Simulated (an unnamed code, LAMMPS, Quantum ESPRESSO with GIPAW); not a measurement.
# Si5La4Al2CaO20: from melt to NMR spectrum, part 2 of 3

LAMMPS, the unnamed code and Quantum ESPRESSO with GIPAW; PBE.

So far. Step 1 (Making the glass): After the quench: divalent ions replaced, three for two, by La3.

## (3) Field gradients

Quadrupolar couplings follow from the ground-state density, with its shape near the nuclei restored by PAW, so they come from a single point.

This step: DFT, PBE, plane waves, default PAW files, scalar-relativistic, field gradients, on the relaxed atoms.

Contents of input.yaml:

```yaml
crystal:
  lattice:
    - [7.83289562, 0.0, 0.0]
    - [0.0, 7.83289562, 0.0]
    - [0.0, 0.0, 7.83289562]
  atoms:
    - { symbol: Si, position: [0.64424078, 0.33954146, 0.72021529] }
    - { symbol: Si, position: [0.30361014, 0.7429252, 0.29804719] }
[... 24 atom lines left out ...]
    - { symbol: O, position: [0.26710445, 0.34033247, 0.63070605] }
    - { symbol: O, position: [0.76764774, 0.20120518, 0.23130459] }
    - { symbol: O, position: [0.56718271, 0.1581773, 0.65381758] }
    - { symbol: O, position: [0.23483217, 0.98417171, 0.62712789] }
    - { symbol: O, position: [0.39195218, 0.03903824, 1.00927048] }
    - { symbol: O, position: [0.79921249, 0.79470339, 0.52285898] }
  symmetry: { detect: false }
kpoints:
  mp_grid: { grid: [2, 2, 2] }
scf:
  occupations: { method: fixed }
hamiltonian:
  xc: pbe
  pseudopotentials: { kind: paw, frozen_core: stored }
output:
  forces: true
  stress: true
  efg:
    quadrupole_moments_barn: { La: 0.206, Al: 0.1466, Ca: -0.0408, O: -0.02558 }
```

Command:

```
$ dft run input.yaml --threads 2 --pin off --max-ram 5120MiB --backend cpu --events-out ev --progress --plain --runs-dir out
```

The program printed:

```text
[... set-up, SCF cycles and energies left out ...]
--- PAW observables at the nuclei: V_zz in 10²¹ V/m², potentials from the cell's mean, atoms counted from 1 ---
  atom   1  Si V_zz =    -1.317308   η = 0.5129   by run symmetry: not_imposed
            electrostatic potential = -1357.900773 V   contact ρ = none
  atom   2  Si V_zz =    +3.350504   η = 0.8202   by run symmetry: not_imposed
            electrostatic potential = -1357.675735 V   contact ρ = none
  atom   3  Si V_zz =    +3.289047   η = 0.3559   by run symmetry: not_imposed
            electrostatic potential = -1357.884843 V   contact ρ = none
  atom   4  Si V_zz =    +3.854765   η = 0.6509   by run symmetry: not_imposed
            electrostatic potential = -1357.788083 V   contact ρ = none
  atom   5  Si V_zz =    -2.347286   η = 0.5377   by run symmetry: not_imposed
            electrostatic potential = -1358.012794 V   contact ρ = none
  atom   6  La V_zz =   +13.494814   η = 0.7548   by run symmetry: not_imposed   C_q = +67.2184 MHz
            electrostatic potential = -9871.526018 V   contact ρ = none
  atom   7  La V_zz =   +28.101274   η = 0.8972   by run symmetry: not_imposed   C_q = +139.9741 MHz
            electrostatic potential = -9871.317249 V   contact ρ = none
  atom   8  La V_zz =   -23.416974   η = 0.7258   by run symmetry: not_imposed   C_q = -116.6413 MHz
            electrostatic potential = -9871.415112 V   contact ρ = none
  atom   9  La V_zz =   +20.221683   η = 0.6794   by run symmetry: not_imposed   C_q = +100.7254 MHz
            electrostatic potential = -9870.755839 V   contact ρ = none
  atom  10  Al V_zz =    -1.740180   η = 0.3326   by run symmetry: not_imposed   C_q = -6.1685 MHz
            electrostatic potential = -1229.349711 V   contact ρ = none
  atom  11  Al V_zz =    -1.859904   η = 0.3395   by run symmetry: not_imposed   C_q = -6.5929 MHz
            electrostatic potential = -1229.554530 V   contact ρ = none
  atom  12  Ca V_zz =    -3.487236   η = 0.7783   by run symmetry: not_imposed   C_q = +3.4403 MHz
            electrostatic potential = -2215.025785 V   contact ρ = none
  atom  13  O  V_zz =    +4.325527   η = 0.7703   by run symmetry: not_imposed   C_q = -2.6754 MHz
            electrostatic potential = -622.669944 V   contact ρ = none
  atom  14  O  V_zz =    +6.347912   η = 0.5840   by run symmetry: not_imposed   C_q = -3.9263 MHz
            electrostatic potential = -622.559121 V   contact ρ = none
  atom  15  O  V_zz =    +6.611756   η = 0.5036   by run symmetry: not_imposed   C_q = -4.0895 MHz
            electrostatic potential = -622.204861 V   contact ρ = none
  atom  16  O  V_zz =    +5.392268   η = 0.9351   by run symmetry: not_imposed   C_q = -3.3352 MHz
            electrostatic potential = -622.259158 V   contact ρ = none
  atom  17  O  V_zz =    +9.997804   η = 0.2906   by run symmetry: not_imposed   C_q = -6.1839 MHz
            electrostatic potential = -621.385476 V   contact ρ = none
  atom  18  O  V_zz =    +5.465804   η = 0.7013   by run symmetry: not_imposed   C_q = -3.3807 MHz
            electrostatic potential = -622.455467 V   contact ρ = none
  atom  19  O  V_zz =    +7.187663   η = 0.3727   by run symmetry: not_imposed   C_q = -4.4457 MHz
            electrostatic potential = -622.454360 V   contact ρ = none
  atom  20  O  V_zz =    +4.975507   η = 0.5946   by run symmetry: not_imposed   C_q = -3.0775 MHz
            electrostatic potential = -622.350286 V   contact ρ = none
  atom  21  O  V_zz =    -4.342097   η = 0.6414   by run symmetry: not_imposed   C_q = +2.6857 MHz
            electrostatic potential = -622.581256 V   contact ρ = none
  atom  22  O  V_zz =    +4.443432   η = 0.3971   by run symmetry: not_imposed   C_q = -2.7484 MHz
            electrostatic potential = -622.622501 V   contact ρ = none
  atom  23  O  V_zz =    +8.924435   η = 0.3109   by run symmetry: not_imposed   C_q = -5.5200 MHz
            electrostatic potential = -621.775344 V   contact ρ = none
  atom  24  O  V_zz =    +9.182681   η = 0.4075   by run symmetry: not_imposed   C_q = -5.6797 MHz
            electrostatic potential = -621.664594 V   contact ρ = none
  atom  25  O  V_zz =    +8.991754   η = 0.6598   by run symmetry: not_imposed   C_q = -5.5616 MHz
            electrostatic potential = -621.113193 V   contact ρ = none
  atom  26  O  V_zz =    -2.350485   η = 0.2680   by run symmetry: not_imposed   C_q = +1.4538 MHz
            electrostatic potential = -622.989368 V   contact ρ = none
  atom  27  O  V_zz =    +5.925431   η = 0.2812   by run symmetry: not_imposed   C_q = -3.6650 MHz
            electrostatic potential = -622.932693 V   contact ρ = none
  atom  28  O  V_zz =    +4.124704   η = 0.3067   by run symmetry: not_imposed   C_q = -2.5512 MHz
            electrostatic potential = -622.456620 V   contact ρ = none
  atom  29  O  V_zz =    +4.760792   η = 0.8190   by run symmetry: not_imposed   C_q = -2.9447 MHz
            electrostatic potential = -621.964281 V   contact ρ = none
  atom  30  O  V_zz =    +3.319133   η = 0.5776   by run symmetry: not_imposed   C_q = -2.0530 MHz
            electrostatic potential = -623.334561 V   contact ρ = none
  atom  31  O  V_zz =    +2.714971   η = 0.5051   by run symmetry: not_imposed   C_q = -1.6793 MHz
            electrostatic potential = -623.218322 V   contact ρ = none
  atom  32  O  V_zz =    +4.610633   η = 0.3129   by run symmetry: not_imposed   C_q = -2.8518 MHz
            electrostatic potential = -623.036437 V   contact ρ = none
```

Run time: 18 s. Hardware: 2 threads of Intel Xeon at 2.30GHz, shared host; peak memory 1.2 GiB; 27 s of CPU time.

The largest coupling is 140.0 MHz, on La7 (La[7]).

## (4) Ground state in pw.x

The magnetic response is built on the occupied wave functions of its own program, converged tightly since errors pass straight into the currents. One k-point at (¼, ¼, ¼) stands for the zone, which converges faster than Γ at the same cost.

A patched development version of Quantum ESPRESSO. The PAW files were made with ld1.x from the pslibrary 1.0.0 recipes, with GIPAW reconstruction switched on.

Contents of scf.in:

```
&control
  calculation = 'scf'
  prefix = 'x'
  outdir = './tmp/'
  pseudo_dir = './'
/
&system
  ibrav = 0
  nat = 32
  ntyp = 5
  ecutwfc = 75
  ecutrho = 540
  nbnd = 100
  nosym = .true.
/
&electrons
  conv_thr = 1.0d-09
  mixing_beta = 0.7
  electron_maxstep = 100
/
ATOMIC_SPECIES
  Si 28.085 Si.pbe-n-kjpaw_psl.1.0.0-gipaw.UPF
  La 138.905 La.pbe-spfn-kjpaw_psl.1.0.0-gipaw.UPF
  Al 26.982 Al.pbe-n-kjpaw_psl.1.0.0-gipaw.UPF
  Ca 40.078 Ca.pbe-spn-kjpaw_psl.1.0.0-gipaw.UPF
  O 15.999 O.pbe-n-kjpaw_psl.1.0.0-gipaw.UPF
CELL_PARAMETERS angstrom
  7.83289562 -0.00000000 0.00000000
  -0.00000000 7.83289562 0.00000000
  0.00000000 0.00000000 7.83289562
ATOMIC_POSITIONS crystal
  Si 0.64424078 0.33954146 0.72021529
  Si 0.30361014 0.74292520 0.29804719
  Si 0.13458326 0.47159601 0.54709728
  Si 0.61669244 0.71850010 0.57384220
  Si 0.93394031 0.33130683 0.23773277
  La 0.95440785 0.03143666 0.60124113
  La 0.67879620 0.05471232 0.97772887
  La 0.86044218 0.61574857 0.87827759
  La 0.53729426 0.43539952 0.21407023
  Al 0.25699688 0.09876508 0.17673283
  Al 0.36253143 0.15215439 0.55689799
  Ca 0.29428653 0.80957982 0.85277388
  O 0.84285911 0.28600635 0.76070687
  O 0.08557308 0.60553502 0.69824931
  O 0.18082587 0.90743254 0.27582622
  O 0.57985853 0.39137266 0.91365686
  O 0.47961624 0.76125009 0.41919561
  O 0.57012153 0.76843630 0.77059799
  O 0.09370907 0.24872722 0.13471934
  O 0.85378427 0.51012845 0.16140525
  O 0.39116378 0.19617287 0.33393286
  O 0.37602922 0.67125284 0.11567022
  O 0.21317272 0.57485143 0.38194993
  O 0.98534584 0.35276049 0.44528075
  O 0.62996900 0.49920251 0.57802447
  O 0.91384674 0.90121197 0.87895952
  O 0.26710445 0.34033247 0.63070605
  O 0.76764774 0.20120518 0.23130459
  O 0.56718271 0.15817730 0.65381758
  O 0.23483217 0.98417171 0.62712789
  O 0.39195218 0.03903824 1.00927048
  O 0.79921249 0.79470339 0.52285898
K_POINTS crystal
  1
  0.25 0.25 0.25 1
```

Command:

```
$ mpirun -np 4 pw.x -in scf.in > scf.out
```

The program printed:

```text
WARNING: with nosym the typed k points are used as they stand, and they do not fill a uniform mesh. If they are an irreducible set, use K_POINTS automatic, or type the whole mesh

     bravais-lattice index     =            0
     lattice parameter (alat)  =      14.8020  a.u.
     unit-cell volume          =    3243.1245 (a.u.)^3
     number of atoms/cell      =           32
     number of atomic types    =            5
     number of electrons       =       200.00
     number of Kohn-Sham states=          100
     kinetic-energy cutoff     =      75.0000  Ry
     charge density cutoff     =     540.0000  Ry
     scf convergence threshold =      1.0E-09
     mixing beta               =       0.7000
     number of iterations used =            8  plain     mixing
     Exchange-correlation= SLA-PW-PBX-PBC
                           (   1   4   3   4   0   0   0)
[...]
Si                4.00    28.08500     Si( 1.00)
     La               11.00   138.90500     La( 1.00)
     Al                3.00    26.98200     Al( 1.00)
     Ca               10.00    40.07800     Ca( 1.00)
     O                 6.00    15.99900     O ( 1.00)

     No symmetry found
[...]
number of k points=     1
[...]
Dense  grid:   687333 G-vectors     FFT dimensions: ( 120, 120, 120)

     Smooth grid:   284129 G-vectors     FFT dimensions: (  81,  81,  81)

     Check: negative core charge=   -0.000001

     Initial potential from superposition of free atoms

     starting charge     199.8687, renormalised to     200.0000
     Starting wfcs are  196 randomized atomic wfcs

     Self-consistent Calculation

     iteration #  1     ecut=    75.00 Ry     beta= 0.70
     Davidson diagonalization with overlap
     ethr =  1.00E-02,  avg # of iterations =  2.0

     total energy              =   -3110.17213712 Ry
     estimated scf accuracy    <      10.80755529 Ry

     iteration #  2     ecut=    75.00 Ry     beta= 0.70
     Davidson diagonalization with overlap
     ethr =  5.40E-03,  avg # of iterations =  7.0

     total energy              =   -3114.51527990 Ry
     estimated scf accuracy    <      10.91486552 Ry

     iteration #  3     ecut=    75.00 Ry     beta= 0.70
     Davidson diagonalization with overlap
     ethr =  5.40E-03,  avg # of iterations =  2.0

     total energy              =   -3113.80646629 Ry
     estimated scf accuracy    <       2.73615335 Ry

     iteration #  4     ecut=    75.00 Ry     beta= 0.70
     Davidson diagonalization with overlap
     ethr =  1.37E-03,  avg # of iterations =  6.0

     total energy              =   -3116.56630694 Ry
     estimated scf accuracy    <       2.14125514 Ry

     iteration #  5     ecut=    75.00 Ry     beta= 0.70
     Davidson diagonalization with overlap
     ethr =  1.07E-03,  avg # of iterations =  1.0

     total energy              =   -3115.83602177 Ry
     estimated scf accuracy    <       1.33075613 Ry

     iteration #  6     ecut=    75.00 Ry     beta= 0.70
     Davidson diagonalization with overlap
     ethr =  6.65E-04,  avg # of iterations =  7.0

     total energy              =   -3116.36440080 Ry
     estimated scf accuracy    <       0.20070674 Ry

[...]
total energy              =   -3116.43501555 Ry
[...]
iteration # 34     ecut=    75.00 Ry     beta= 0.70
     Davidson diagonalization with overlap
     ethr =  3.32E-12,  avg # of iterations =  6.0

     total energy              =   -3116.43501555 Ry
     estimated scf accuracy    <          4.0E-09 Ry

     iteration # 35     ecut=    75.00 Ry     beta= 0.70
     Davidson diagonalization with overlap
     ethr =  2.02E-12,  avg # of iterations =  2.0

     total energy              =   -3116.43501555 Ry
     estimated scf accuracy    <          2.5E-09 Ry

     iteration # 36     ecut=    75.00 Ry     beta= 0.70
     Davidson diagonalization with overlap
     ethr =  1.26E-12,  avg # of iterations =  7.0

     End of self-consistent calculation
     [one-electron energies left out]

!    total energy              =   -3116.43501555 Ry
     total all-electron energy =    -76194.470144 Ry
     estimated scf accuracy    <          3.8E-10 Ry

     The total energy is the sum of the following terms:
     one-electron contribution =    -395.47520777 Ry
     hartree contribution      =     316.31486322 Ry
     xc contribution           =    -492.21508450 Ry
     ewald contribution        =    -711.63776142 Ry
     one-center paw contrib.   =   -1833.42182509 Ry

     convergence has been achieved in  36 iterations
[...]
JOB DONE.
```

## (5) Magnetic response

Linear response to a magnetic field of long wavelength gives the induced current, and from it the shielding tensor of every atom at once.

Contents of nmr.in:

```
&inputgipaw
  job = 'nmr'
  prefix = 'x'
  tmp_dir = './tmp/'
  restart_mode = 'from_scratch'
  verbosity = 'low'
  q_gipaw = 0.01
  spline_ps = .true.
  conv_threshold = 1.0d-12
  use_nmr_macroscopic_shape = .true.
  pawproj(1) = .true.
  pawproj(2) = .true.
  pawproj(3) = .true.
  pawproj(4) = .true.
  pawproj(5) = .true.
/
```

Command:

```
$ mpirun -np 4 gipaw.x -in nmr.in > nmr.out
```

The program printed:

```text
[banner, memory and clock lines left out]
[a note of our patched build left out]

     Parallelizing q-star over 1 images

     IMPORTANT: XC functional enforced from input :
     Exchange-correlation= PBE
                           (   1   4   3   4   0   0   0)
     Any further DFT definition will be discarded
     Please, verify this is what you really want

     Check: negative core charge=   -0.000001
[...]
projs nearly linearly dependent: l=0  n1,n2= 1, 2  s=  0.99388550
[...]
projs nearly linearly dependent: l=0  n1,n2= 1, 2  s=  0.99170024
[...]
alpha_pv=     75.5255 eV

     spline_ps is .false., expect some extrapolation errors

     q-space interpolation up to    90.00 Rydberg

     GIPAW job: nmr
     NMR macroscopic correction: yes
             0.6667          0.0000          0.0000
             0.0000          0.6667          0.0000
             0.0000          0.0000          0.6667
[...]
Computing the magnetic susceptibility     isolve=0    ethr=  0.1000E-11
     Starting from scratch
     k-point #    1 of     1      pool #  1

     End of magnetic susceptibility calculation

     f-sum rule (1st term):
          -200.4649          0.2023          0.1896
             0.2016       -200.3817          0.1766
             0.1847          0.1762       -200.4202

     f-sum rule (2nd term):
            -3.3993         -0.0055          0.0189
            -0.0054         -3.3718         -0.0107
             0.0195         -0.0103         -3.3707

     f-sum rule (should be  -203.9118):
          -203.8642          0.1968          0.2085
             0.1962       -203.7536          0.1659
             0.2042          0.1658       -203.7910

[... susceptibilities left out ...]
     Contributions to the NMR chemical shifts: -------------------------------

     Macroscopic shape contribution in ppm:                    5.92
             5.8425         -0.0901         -0.1869
            -0.0578          6.1392         -0.0003
            -0.1725          0.0116          5.7776

     Core contribution in ppm:

     Atom  1  Si  pos: (  0.644241  0.339541  0.720215)  core sigma:         837.79
     Atom  2  Si  pos: (  0.303610  0.742925  0.298047)  core sigma:         837.79
     Atom  3  Si  pos: (  0.134583  0.471596  0.547097)  core sigma:         837.79
     Atom  4  Si  pos: (  0.616692  0.718500  0.573842)  core sigma:         837.79
     Atom  5  Si  pos: (  0.933940  0.331307  0.237733)  core sigma:         837.79
     Atom  6  La  pos: (  0.954408  0.031437  0.601241)  core sigma:        6275.62
     Atom  7  La  pos: (  0.678796  0.054712  0.977729)  core sigma:        6275.62
     Atom  8  La  pos: (  0.860442  0.615749  0.878278)  core sigma:        6275.62
     Atom  9  La  pos: (  0.537294  0.435400  0.214070)  core sigma:        6275.62
     Atom 10  Al  pos: (  0.256997  0.098765  0.176733)  core sigma:         766.76
     Atom 11  Al  pos: (  0.362531  0.152154  0.556898)  core sigma:         766.76
     Atom 12  Ca  pos: (  0.294287  0.809580  0.852774)  core sigma:        1265.05
     Atom 13  O   pos: (  0.842859  0.286006  0.760707)  core sigma:         271.07
     Atom 14  O   pos: (  0.085573  0.605535  0.698249)  core sigma:         271.07
     Atom 15  O   pos: (  0.180826  0.907433  0.275826)  core sigma:         271.07
     Atom 16  O   pos: (  0.579859  0.391373  0.913657)  core sigma:         271.07
     Atom 17  O   pos: (  0.479616  0.761250  0.419196)  core sigma:         271.07
[...]
Atom 32  O   pos: (  0.799212  0.794703  0.522859)  core sigma:         271.07

     Bare contribution in ppm:

     Atom  1  Si  pos: (  0.644241  0.339541  0.720215)  bare sigma:         -26.56
[...]
Atom  2  Si  pos: (  0.303610  0.742925  0.298047)  bare sigma:         -25.75
[...]
Atom  8  La  pos: (  0.860442  0.615749  0.878278)  Total sigma:        3742.43
[...]
La      8    anisotropy:   -655.47    eta:    0.8657
[...]
Atom  9  La  pos: (  0.537294  0.435400  0.214070)  Total sigma:        3929.44
[...]
La      9    anisotropy:   -699.66    eta:    0.7922
[...]
Atom 10  Al  pos: (  0.256997  0.098765  0.176733)  Total sigma:         497.11
[...]
Al     10    anisotropy:     37.39    eta:    0.9058
[...]
Atom 11  Al  pos: (  0.362531  0.152154  0.556898)  Total sigma:         494.32
[...]
Al     11    anisotropy:     33.92    eta:    0.6399
[...]
Atom 12  Ca  pos: (  0.294287  0.809580  0.852774)  Total sigma:        1095.87
[...]
Ca     12    anisotropy:     34.93    eta:    0.5290
[...]
Atom 13  O   pos: (  0.842859  0.286006  0.760707)  Total sigma:         -23.76
[...]
O      13    anisotropy:    141.72    eta:    0.9460
[...]
Atom 14  O   pos: (  0.085573  0.605535  0.698249)  Total sigma:          14.68
[...]
O      14    anisotropy:    305.57    eta:    0.4481
[...]
Atom 15  O   pos: (  0.180826  0.907433  0.275826)  Total sigma:         187.93
[...]
O      15    anisotropy:     58.45    eta:    0.8023
[...]
Atom 16  O   pos: (  0.579859  0.391373  0.913657)  Total sigma:         -12.35
[...]
O      16    anisotropy:    198.88    eta:    0.1170
[...]
Atom 17  O   pos: (  0.479616  0.761250  0.419196)  Total sigma:         176.60
[...]
O      17    anisotropy:     43.87    eta:    0.1896
[...]
Atom 18  O   pos: (  0.570122  0.768436  0.770598)  Total sigma:          78.04
[...]
O      18    anisotropy:     85.96    eta:    0.4665
[...]
Atom 19  O   pos: (  0.093709  0.248727  0.134719)  Total sigma:         198.00
[...]
O      19    anisotropy:     64.71    eta:    0.9579
[...]
Atom 20  O   pos: (  0.853784  0.510128  0.161405)  Total sigma:         -33.52
[...]
O      20    anisotropy:    252.27    eta:    0.6305
[...]
Atom 21  O   pos: (  0.391164  0.196173  0.333933)  Total sigma:          49.86
[...]
O      21    anisotropy:    246.08    eta:    0.3084
[...]
Atom 22  O   pos: (  0.376029  0.671253  0.115670)  Total sigma:         -26.01
[...]
O      22    anisotropy:    299.54    eta:    0.4063
[...]
Atom 23  O   pos: (  0.213173  0.574851  0.381950)  Total sigma:         180.12
[...]
O      23    anisotropy:     72.57    eta:    0.2152
[...]
Atom 24  O   pos: (  0.985346  0.352760  0.445281)  Total sigma:         167.99
[...]
O      24    anisotropy:     26.28    eta:    0.5912
[...]
Atom 25  O   pos: (  0.629969  0.499203  0.578024)  Total sigma:         163.48
[...]
O      25    anisotropy:     31.15    eta:    0.8060
[...]
Atom 26  O   pos: (  0.913847  0.901212  0.878960)  Total sigma:        -454.50
[...]
O      26    anisotropy:   -411.42    eta:    0.8167
[...]
Atom 27  O   pos: (  0.267104  0.340332  0.630706)  Total sigma:         191.07
[...]
O      27    anisotropy:     53.63    eta:    0.4778
[...]
Atom 28  O   pos: (  0.767648  0.201205  0.231305)  Total sigma:         -45.27
[...]
O      28    anisotropy:   -261.03    eta:    0.8280
[...]
Atom 29  O   pos: (  0.567183  0.158177  0.653818)  Total sigma:         170.06
[...]
O      29    anisotropy:    -29.87    eta:    0.9049
[...]
Atom 30  O   pos: (  0.234832  0.984172  0.627128)  Total sigma:        -107.21
[...]
O      30    anisotropy:    386.68    eta:    0.4877
[...]
Atom 31  O   pos: (  0.391952  0.039038  1.009270)  Total sigma:        -107.96
[...]
O      31    anisotropy:    397.65    eta:    0.1411
[...]
Atom 32  O   pos: (  0.799212  0.794703  0.522859)  Total sigma:          13.79
[...]
O      32    anisotropy:    264.03    eta:    0.2847
[...]
```

This build of gipaw.x prints that it isn't audited and that its numbers are no references by themselves.

The f-sum rule, a check on cutoff and mesh, is missed by at most 0.16 electrons on its diagonal, or 0.005 an atom. Its off-diagonal terms don't vanish on a single k-point.

[end of part 2 of 3]

[Banner, clock, file and message-heading lines were taken out of the pw.x and gipaw.x logs.]

[Logs are printed without paths, hosts, clocks, repeated set-up lines and the standing remarks that a program may print on its own settings, such as how far it seeks lower states.]

[Hosts, paths, dates, database ids (printed as entryN), source tags and the programs' standing remarks are cut or masked in the printed files.]

[Where a shifted k mesh is named, it is that of the shielding runs; field gradients and relaxations by the unnamed code can have run on the unshifted mesh.]

[This study's Quantum ESPRESSO runs used a patched development version (8.0dev).]
